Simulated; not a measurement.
### RbH (model cell, started as wurtzite): the cell at rest

Symmetry: P6_3/mmc, No. 194, hexagonal system. The conventional cell has a = 4.955 Å, b = 4.955 Å, c = 5.890 Å, α = 90.00°, β = 90.00°, γ = 120.00°. Rb has 5 H at 2.86 to 2.95 Å nearest. Nearest to H lie 5 Rb at 2.86 to 2.95 Å. Farther neighbours are not listed.

| Quantity | Value |
| --- | --- |
| method | DFT PBEsol, scalar-relativistic, plane waves, PAW; PAW set soft_1 |
| program | unnamed code |
| settings of one run | cutoff 420 eV, 6×6×4 k-mesh, fixed occupations, PAW set soft 1 |
| cost | 3 runs, 15 s in all on 4 threads of Intel Xeon Platinum 8375C at 2.90GHz (Ice Lake), shared host (the runs of this entry) |
| notes | The structure was built from a prototype and need not be the compound’s stable phase. The relaxed cell left the space group of the starting entry, even within 0.1 Å, so it may not be the phase that the entry, or a measurement on it, describes. The PAW files were made for PBE and serve the other functionals too. The starting cell was built on a prototype and not taken from a measurement, so the phase need not exist. |
| space group after relaxation (within 0.01 Å) | P6_3/mmc |
| lattice constant a | 4.955 Å |
| lattice constant b | 4.955 Å |
| lattice constant c | 5.890 Å |
| volume per atom | 31.3 Å³ |
| gap on the k-mesh | 3.15 eV |

The largest force component left is 0.40 meV/Å and the pressure is -0.001 GPa, within the tolerances set. The cell now holds 31.31 Å³/atom. Within 0.01 Å the structure now has space group P6_3/mmc, not the P6_3mc of the start. The relaxation keeps the symmetry of its start, so it says nothing on stability against lower symmetry.

[Hosts, paths, dates, database ids (printed as entryN), source tags and the programs' standing remarks are cut or masked in the printed files.]
